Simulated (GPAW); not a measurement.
# Work function of 2H-TiBr2 monolayer at several levels

Aim: the work function of both faces of 2H-TiBr2 monolayer, and its spread over functionals and bases. Where a layer proves gapped, the work function hangs on where the smearing puts the Fermi level, and the band edges take its place.

Main program and level: GPAW 26.7.0; GPAW, PAW setups; layer in a repeated cell with vacuum, relaxation of atoms and in-plane cell, in the first sound run; inputs show where later runs differ.

This is a report of a sequence of runs, with most program output left out.

**1. Set-up**

The cell holds 3 atoms: 2 Br and 1 Ti. Its edges and angles: a = 3.614 Å, b = 3.614 Å, c = 21.552 Å, α = 90.0°, β = 90.0°, γ = 120.0°. Vacuum lies along c.

**2. Relaxation**

Forces are removed first; all later runs use this geometry.

Input file run.py:

```python
import json
import numpy as np
from ase import Atoms
from ase.filters import FrechetCellFilter
from ase.optimize import BFGS
from gpaw import GPAW, PW

slab = Atoms(
    ['Br', 'Ti', 'Br'],
    positions=[
        [-0.00000, 2.08664, 9.00000],
        [0.00000, 0.00000, 10.77582],
        [-0.00000, 2.08664, 12.55165]],
    cell=[[3.61416, 0.0, 0.0], [-1.80708, 3.12995, 0.0], [0.0, 0.0, 21.5516]],
    pbc=[True, True, True])

slab.calc = GPAW(mode=PW(600), xc='PBE', kpts={'size': (9, 9, 1), 'gamma': True},
                 occupations={'name': 'fermi-dirac', 'width': 0.05}, nbands='160%',
                 convergence={'density': 1e-05}, maxiter=200,
                 symmetry={'tolerance': 1e-3}, txt='slab.txt')
result = {}
# The in-plane cell is free; stress needs a cell that repeats along all three vectors
path = []
opt = BFGS(FrechetCellFilter(slab, mask=[1, 1, 0, 0, 0, 1]), maxstep=0.2)
opt.attach(lambda: path.append((slab.get_potential_energy(), slab.positions.tolist(), slab.get_forces().tolist())))
result['relaxed'] = bool(opt.run(fmax=0.02, steps=45))
result['path'] = path
result['cell'] = slab.cell.tolist()
print('in-plane lattice', slab.cell.cellpar().round(4)[[0, 1, 5]])
energy = slab.get_potential_energy()
fermi = slab.calc.get_fermi_level()
v = slab.calc.get_electrostatic_potential().mean((0, 1)) - fermi
n = slab.calc.get_pseudo_density().mean((0, 1))
L = slab.cell[2, 2]
z = np.arange(len(v)) * L / len(v)
low, high = slab.positions[:, 2].min(), slab.positions[:, 2].max()
below, above = np.interp([low - 6.8, high + 6.8], z, v)
slopes = [np.interp(x, z, np.gradient(v, z)) for x in (low - 6.8, high + 6.8)]
eps = np.array([[slab.calc.get_eigenvalues(k, s) for k in range(len(slab.calc.get_ibz_k_points()))]
                for s in range(slab.calc.get_number_of_spins())]) - fermi
top, bottom = eps[eps < 0].max(), eps[eps > 0].min()
dipole = slab.get_dipole_moment()[2]
print(f'energy {energy:.4f} eV, Fermi level {fermi:.4f} eV, dipole {dipole:.5f} e A')
print(f'potential 6.8 A off the faces, from the Fermi level: lower {below:.4f} eV, upper {above:.4f} eV')
print(f'slope of the potential there: lower {slopes[0]:.5f}, upper {slopes[1]:.5f} eV/A')
print(f'nearest levels on the mesh: {top:.4f} and {bottom:.4f} eV')
print('magnetic moment', round(slab.get_magnetic_moment(), 3))
result.update(energy=energy, fermi=fermi, dipole=dipole, below=below, above=above, slopes=slopes, edges=[top, bottom],
              z=z.tolist(), v=v.tolist(), n=n.tolist(), positions=slab.positions.tolist(),
              forces=slab.get_forces(apply_constraint=False).tolist(), moments=slab.get_magnetic_moments().tolist())
json.dump(result, open('result.json', 'w'))
```

The run is started by

```console
OMP_NUM_THREADS=1 OPENBLAS_NUM_THREADS=1 python run.py
```

Run time: 3.3 min. Hardware: 1 thread of Intel Xeon Platinum 8375C at 2.90GHz (Ice Lake), shared host; peak memory 0.33 GiB.

This run has no spin polarisation, although Ti can carry a moment.

Numbers from this step:

| Property | Result |
| --- | --- |
| dipole along the normal | 5.01e-4 e·Å |
| levels nearest the Fermi level on the mesh | -0.3553, 0.4382 eV from the Fermi level |

The electrostatic potential energy of an electron (without an applied field's), less the Fermi level, planar mean by z:

z (Å), electrostatic potential energy of an electron (without an applied field's), less the Fermi level, planar mean (eV) and a bar from the least value:
```
        0        3.5 ##############################
        1        3.5 ##############################
        2        3.5 ##############################
        3        3.5 ##############################
        4        3.5 ##############################
        5        3.5 ##############################
        6        3.5 ##############################
        7        3.5 ##############################
        8        1.9 ###########################
        9      -16.4 
       10       -4.6 ##################
       11      -12.5 ######
       12       -8.6 ############
       13       -5.6 ################
       14        3.1 #############################
       15        3.5 ##############################
       16        3.5 ##############################
       17        3.5 ##############################
       18        3.5 ##############################
       19        3.5 ##############################
       20        3.5 ##############################
       21        3.5 ##############################
```

The pseudo valence density, planar mean oscillates, so the rows of the table below give means over windows of 1 Å about each position, cut where the curve ends. Its maxima inside the range that stand out by 2 % of the span (Å: e/Å³): 9.5: 0.427, 10.9: 1.17, 12.1: 0.427. Its minima: 10.0: 0.325, 11.6: 0.325.

Table of pseudo valence density, planar mean by z; means over each step:

```csv
z (Å),"pseudo valence density, planar mean (e/Å³)"
5,1.3e-5
6,2.6e-4
7,0.00609
8,0.125
9,0.381
10,0.446
11,0.825
12,0.383
13,0.296
14,0.0354
15,0.00141
16,6.6e-5
```

The relaxation lowered the energy of the cell by 0.189 eV (energies extrapolated to zero smearing; the optimiser's log prints free energies). The largest force left on a free atom is 0.0056 eV/Å.

**3. The slab's potential**

The work function is the vacuum plateau of the electrostatic potential less the Fermi level; a dipole layer lets the two faces have plateaus of their own.

This step: GPAW, PAW setups; slab in vacuum (GPAW 26.7.0).

The cell differs from the one that the last finished run ended in (c 21.552 → 21.391 Å).

Changes to run.py since step 2:

```diff
@@ -3,4 +3,2 @@
 from ase import Atoms
-from ase.filters import FrechetCellFilter
-from ase.optimize import BFGS
 from gpaw import GPAW, PW
@@ -10,21 +8,14 @@
     positions=[
-        [-0.00000, 2.08664, 9.00000],
-        [0.00000, 0.00000, 10.77582],
-        [-0.00000, 2.08664, 12.55165]],
-    cell=[[3.61416, 0.0, 0.0], [-1.80708, 3.12995, 0.0], [0.0, 0.0, 21.5516]],
-    pbc=[True, True, True])
+        [0.00000, 2.00138, 9.00000],
+        [0.00000, 0.00000, 10.69541],
+        [0.00000, 2.00138, 12.39083]],
+    cell=[[3.46648, -0.0, 0.0], [-1.73324, 3.00206, 0.0], [0.0, 0.0, 21.3908]],
+    pbc=[True, True, False])
 
-slab.calc = GPAW(mode=PW(600), xc='PBE', kpts={'size': (9, 9, 1), 'gamma': True},
+slab.calc = GPAW(mode=PW(400), xc='PBE', kpts={'size': (9, 9, 1), 'gamma': True},
                  occupations={'name': 'fermi-dirac', 'width': 0.05}, nbands='160%',
                  convergence={'density': 1e-05}, maxiter=200,
+                 poissonsolver={'dipolelayer': 'xy'},
                  symmetry={'tolerance': 1e-3}, txt='slab.txt')
 result = {}
-# The in-plane cell is free; stress needs a cell that repeats along all three vectors
-path = []
-opt = BFGS(FrechetCellFilter(slab, mask=[1, 1, 0, 0, 0, 1]), maxstep=0.2)
-opt.attach(lambda: path.append((slab.get_potential_energy(), slab.positions.tolist(), slab.get_forces().tolist())))
-result['relaxed'] = bool(opt.run(fmax=0.02, steps=45))
-result['path'] = path
-result['cell'] = slab.cell.tolist()
-print('in-plane lattice', slab.cell.cellpar().round(4)[[0, 1, 5]])
 energy = slab.get_potential_energy()
```

The job ended after 13 s (1 thread; peak memory 0.19 GiB).

Numbers from this step:

```yaml
dipole_along_the_normal: 2.70e-4 e·Å
levels_nearest_the_fermi_level_on_the_mesh: -0.3548, 0.4374 eV from the Fermi level
upper_work_function: 3.540 eV
lower_work_function: 3.545 eV
upper_ionisation_energy: 3.895 eV
```

The electrostatic potential energy of an electron (without an applied field's), less the Fermi level, planar mean by z:

z (Å), electrostatic potential energy of an electron (without an applied field's), less the Fermi level, planar mean (eV) and a bar from the least value:
```
        0        3.5 ##############################
        1        3.5 ##############################
        2        3.5 ##############################
        3        3.5 ##############################
        4        3.5 ##############################
        5        3.5 ##############################
        6        3.5 ##############################
        7        3.5 ##############################
        8        1.3 ###########################
        9      -16.9 
       10       -5.1 #################
       11      -11.1 #########
       12      -10.4 ##########
       13       -3.8 ###################
       14        3.2 ##############################
       15        3.5 ##############################
       16        3.5 ##############################
       17        3.5 ##############################
       18        3.5 ##############################
       19        3.5 ##############################
       20        3.5 ##############################
       21        3.5 ##############################
```

The pseudo valence density, planar mean oscillates, so the rows of the table below give means over windows of 0.5 Å about each position, cut where the curve ends. Its maxima inside the range that stand out by 2 % of the span (Å: e/Å³): 9.41: 0.427, 10.70: 1.21, 11.98: 0.427. Its minima: 9.84: 0.326, 11.55: 0.326.

The pseudo valence density, planar mean by z; means over each step:

z (Å), pseudo valence density, planar mean (e/Å³) and a bar:
```
      5.5       0.00 
      6.0       0.00 
      6.5       0.00 
      7.0       0.01 
      7.5       0.03 #
      8.0       0.14 ####
      8.5       0.33 ##########
      9.0       0.38 ############
      9.5       0.39 #############
     10.0       0.40 #############
     10.5       0.94 ##############################
     11.0       0.81 ##########################
     11.5       0.37 ############
     12.0       0.40 #############
     12.5       0.38 ############
     13.0       0.29 #########
     13.5       0.10 ###
     14.0       0.02 #
     14.5       0.00 
     15.0       0.00 
     15.5       0.00 
     16.0       0.00
```

The layer is gapped, so the Fermi level lies somewhere inside the gap, set by smearing and numerics, and these work functions are no property of the material; the band edges below the vacuum level are. The potential is flat to 1.2e-5 eV/Å where it is read, so the vacuum is wide enough.

**4. Self-consistent run: xc = "revPBE"**

The same geometry under revPBE, to see how far the functional moves the levels against the vacuum.

Changes to run.py since step 3:

```diff
@@ -14,3 +14,3 @@
 
-slab.calc = GPAW(mode=PW(400), xc='PBE', kpts={'size': (9, 9, 1), 'gamma': True},
+slab.calc = GPAW(mode=PW(400), xc='revPBE', kpts={'size': (9, 9, 1), 'gamma': True},
                  occupations={'name': 'fermi-dirac', 'width': 0.05}, nbands='160%',
```

Wall time 14 s (1 thread); peak memory 0.19 GiB.

Numbers from this step:

```
levels nearest the Fermi level on the mesh : -0.3569, 0.4403 eV from the Fermi level
upper work function                        : 3.436 eV
lower work function                        : 3.441 eV
upper ionisation energy                    : 3.793 eV
```

The electrostatic potential energy of an electron (without an applied field's), less the Fermi level, planar mean by z:

| z (Å) | electrostatic potential energy of an electron (without an applied field's), less the Fermi level, planar mean (eV) |
| --- | --- |
| 0 | 3.44 |
| 1 | 3.44 |
| 2 | 3.44 |
| 3 | 3.44 |
| 4 | 3.44 |
| 5 | 3.44 |
| 6 | 3.44 |
| 7 | 3.35 |
| 8 | 1.26 |
| 9 | -17.0 |
| 10 | -5.21 |
| 11 | -11.2 |
| 12 | -10.5 |
| 13 | -3.86 |
| 14 | 3.13 |
| 15 | 3.42 |
| 16 | 3.43 |
| 17 | 3.44 |
| 18 | 3.44 |
| 19 | 3.44 |
| 20 | 3.44 |
| 21 | 3.44 |

Pseudo valence density, planar mean against z:

```csv
z (Å),"pseudo valence density, planar mean (e/Å³)"
0.00,0
0.64,0
1.07,0
1.71,0
2.35,0
2.78,0
3.42,0
4.06,0
4.49,2.4e-6
5.13,1.9e-5
5.78,1.1e-4
6.20,4.0e-4
6.85,0.00295
7.49,0.0237
7.91,0.0933
8.56,0.369
9.20,0.404
9.63,0.380
10.27,0.590
10.91,0.982
11.55,0.326
11.98,0.427
12.62,0.382
13.26,0.173
13.69,0.0475
14.33,0.00585
14.97,7.8e-4
15.40,2.1e-4
16.04,3.2e-5
16.68,6.6e-6
17.11,2.7e-6
17.75,0
18.40,0
18.82,0
19.47,0
20.11,0
20.54,0
21.18,0
```

Force by atom:

| atom | x (eV/Å) | y (eV/Å) | z (eV/Å) | size |
| --- | --- | --- | --- | --- |
| Br1 | 0.000 | 0.000 | -0.173 | 0.173 |
| Ti2 | 0.000 | 0.000 | 0.000 | 0.000 |
| Br3 | 0.000 | 0.000 | 0.173 | 0.173 |

The highest filled level lies 0.357 eV under the Fermi level, so the ionisation energy from the upper face is 3.436 + 0.357 = 3.793 eV, against 3.895 eV in the base run.

**5. Self-consistent run: xc = "vdW-DF2"**

The same geometry under vdW-DF2, to see how far the functional moves the levels against the vacuum (the van der Waals functionals take revPBE setups).

Changes to run.py since step 4:

```diff
@@ -14,3 +14,3 @@
 
-slab.calc = GPAW(mode=PW(400), xc='revPBE', kpts={'size': (9, 9, 1), 'gamma': True},
+slab.calc = GPAW(mode=PW(400), xc='vdW-DF2', kpts={'size': (9, 9, 1), 'gamma': True},
                  occupations={'name': 'fermi-dirac', 'width': 0.05}, nbands='160%',
```

The job ended after 24 s (1 thread; peak memory 0.32 GiB).

This step gave:

```
levels nearest the Fermi level on the mesh : -0.3367, 0.4209 eV from the Fermi level
upper work function                        : 4.033 eV
lower work function                        : 4.039 eV
upper ionisation energy                    : 4.370 eV
```

The electrostatic potential energy of an electron (without an applied field's), less the Fermi level, planar mean by z:

z (Å), electrostatic potential energy of an electron (without an applied field's), less the Fermi level, planar mean (eV) and a bar from the least value:
```
      0.0        4.0 ##############################
      0.5        4.0 ##############################
      1.0        4.0 ##############################
      1.5        4.0 ##############################
      2.0        4.0 ##############################
      2.5        4.0 ##############################
      3.0        4.0 ##############################
      3.5        4.0 ##############################
      4.0        4.0 ##############################
      4.5        4.0 ##############################
      5.0        4.0 ##############################
      5.5        4.0 ##############################
      6.0        4.0 ##############################
      6.5        4.0 ##############################
      7.0        3.9 ##############################
      7.5        3.5 #############################
      8.0        1.7 ###########################
      8.5       -6.1 ###############
      9.0      -16.8 
      9.5       -8.0 #############
     10.0       -5.2 #################
     10.5      -12.9 ######
     11.0      -11.1 ########
     11.5       -4.6 ##################
     12.0      -10.4 #########
     12.5      -15.9 #
     13.0       -3.6 ###################
     13.5        2.3 ############################
     14.0        3.7 #############################
     14.5        3.9 ##############################
     15.0        4.0 ##############################
     15.5        4.0 ##############################
     16.0        4.0 ##############################
     16.5        4.0 ##############################
     17.0        4.0 ##############################
     17.5        4.0 ##############################
     18.0        4.0 ##############################
     18.5        4.0 ##############################
     19.0        4.0 ##############################
     19.5        4.0 ##############################
     20.0        4.0 ##############################
     20.5        4.0 ##############################
     21.0        4.0 ##############################
```

The highest filled level lies 0.337 eV under the Fermi level, so the ionisation energy from the upper face is 4.033 + 0.337 = 4.370 eV, against 3.895 eV in the base run.

**6. Self-consistent run: xc = "LDA"**

The same geometry under LDA, to see how far the functional moves the levels against the vacuum.

Changes to run.py since step 5:

```diff
@@ -14,3 +14,3 @@
 
-slab.calc = GPAW(mode=PW(400), xc='vdW-DF2', kpts={'size': (9, 9, 1), 'gamma': True},
+slab.calc = GPAW(mode=PW(400), xc='LDA', kpts={'size': (9, 9, 1), 'gamma': True},
                  occupations={'name': 'fermi-dirac', 'width': 0.05}, nbands='160%',
```

Run time: 12 s. Hardware: 1 thread; peak memory 0.18 GiB.

This step gave:

| Property | Result |
| --- | --- |
| dipole along the normal | 2.69e-4 e·Å |
| levels nearest the Fermi level on the mesh | -0.3491, 0.4309 eV from the Fermi level |
| upper work function | 3.802 eV |
| lower work function | 3.807 eV |
| upper ionisation energy | 4.151 eV |

Electrostatic potential energy of an electron (without an applied field's), less the Fermi level, planar mean against z:

```csv
z (Å),"electrostatic potential energy of an electron (without an applied field's), less the Fermi level, planar mean (eV)"
0,3.80
1,3.81
2,3.81
3,3.81
4,3.81
5,3.81
6,3.80
7,3.72
8,1.60
9,-16.6
10,-4.79
11,-10.7
12,-10.1
13,-3.52
14,3.49
15,3.79
16,3.80
17,3.80
18,3.80
19,3.80
20,3.80
21,3.80
```

The highest filled level lies 0.349 eV under the Fermi level, so the ionisation energy from the upper face is 3.802 + 0.349 = 4.151 eV, against 3.895 eV in the base run.

**7. OptPBE vdW: xc = "optPBE-vdW"**

The same geometry under optPBE-vdW, to see how far the functional moves the levels against the vacuum (the van der Waals functionals take revPBE setups).

Changes to run.py since step 6:

```diff
@@ -14,3 +14,3 @@
 
-slab.calc = GPAW(mode=PW(400), xc='LDA', kpts={'size': (9, 9, 1), 'gamma': True},
+slab.calc = GPAW(mode=PW(400), xc='optPBE-vdW', kpts={'size': (9, 9, 1), 'gamma': True},
                  occupations={'name': 'fermi-dirac', 'width': 0.05}, nbands='160%',
```

Wall time 24 s (1 thread); peak memory 0.32 GiB.

This step gave:

```
dipole along the normal                    : 2.70e-4 e·Å
levels nearest the Fermi level on the mesh : -0.3456, 0.4285 eV from the Fermi level
upper work function                        : 3.830 eV
lower work function                        : 3.836 eV
upper ionisation energy                    : 4.176 eV
```

The highest filled level lies 0.346 eV under the Fermi level, so the ionisation energy from the upper face is 3.830 + 0.346 = 4.176 eV, against 3.895 eV in the base run.

**8. Self-consistent run: xc = "RPBE"**

The same geometry under RPBE, to see how far the functional moves the levels against the vacuum.

Changes to run.py since step 7:

```diff
@@ -14,3 +14,3 @@
 
-slab.calc = GPAW(mode=PW(400), xc='optPBE-vdW', kpts={'size': (9, 9, 1), 'gamma': True},
+slab.calc = GPAW(mode=PW(400), xc='RPBE', kpts={'size': (9, 9, 1), 'gamma': True},
                  occupations={'name': 'fermi-dirac', 'width': 0.05}, nbands='160%',
```

Elapsed: 14 s, on 1 thread; peak memory 0.19 GiB.

This step gave:

- levels nearest the Fermi level on the mesh: -0.3552, 0.4382 eV from the Fermi level
- upper work function: 3.441 eV
- lower work function: 3.446 eV
- upper ionisation energy: 3.796 eV

The highest filled level lies 0.355 eV under the Fermi level, so the ionisation energy from the upper face is 3.441 + 0.355 = 3.796 eV, against 3.895 eV in the base run.

[end of part 1 of 2]

[Logs are printed without paths, hosts, clocks, repeated set-up lines and the standing remarks that a program may print on its own settings, such as how far it seeks lower states.]

[Hosts, paths, dates, database ids (printed as entryN), source tags and the programs' standing remarks are cut or masked in the printed files.]
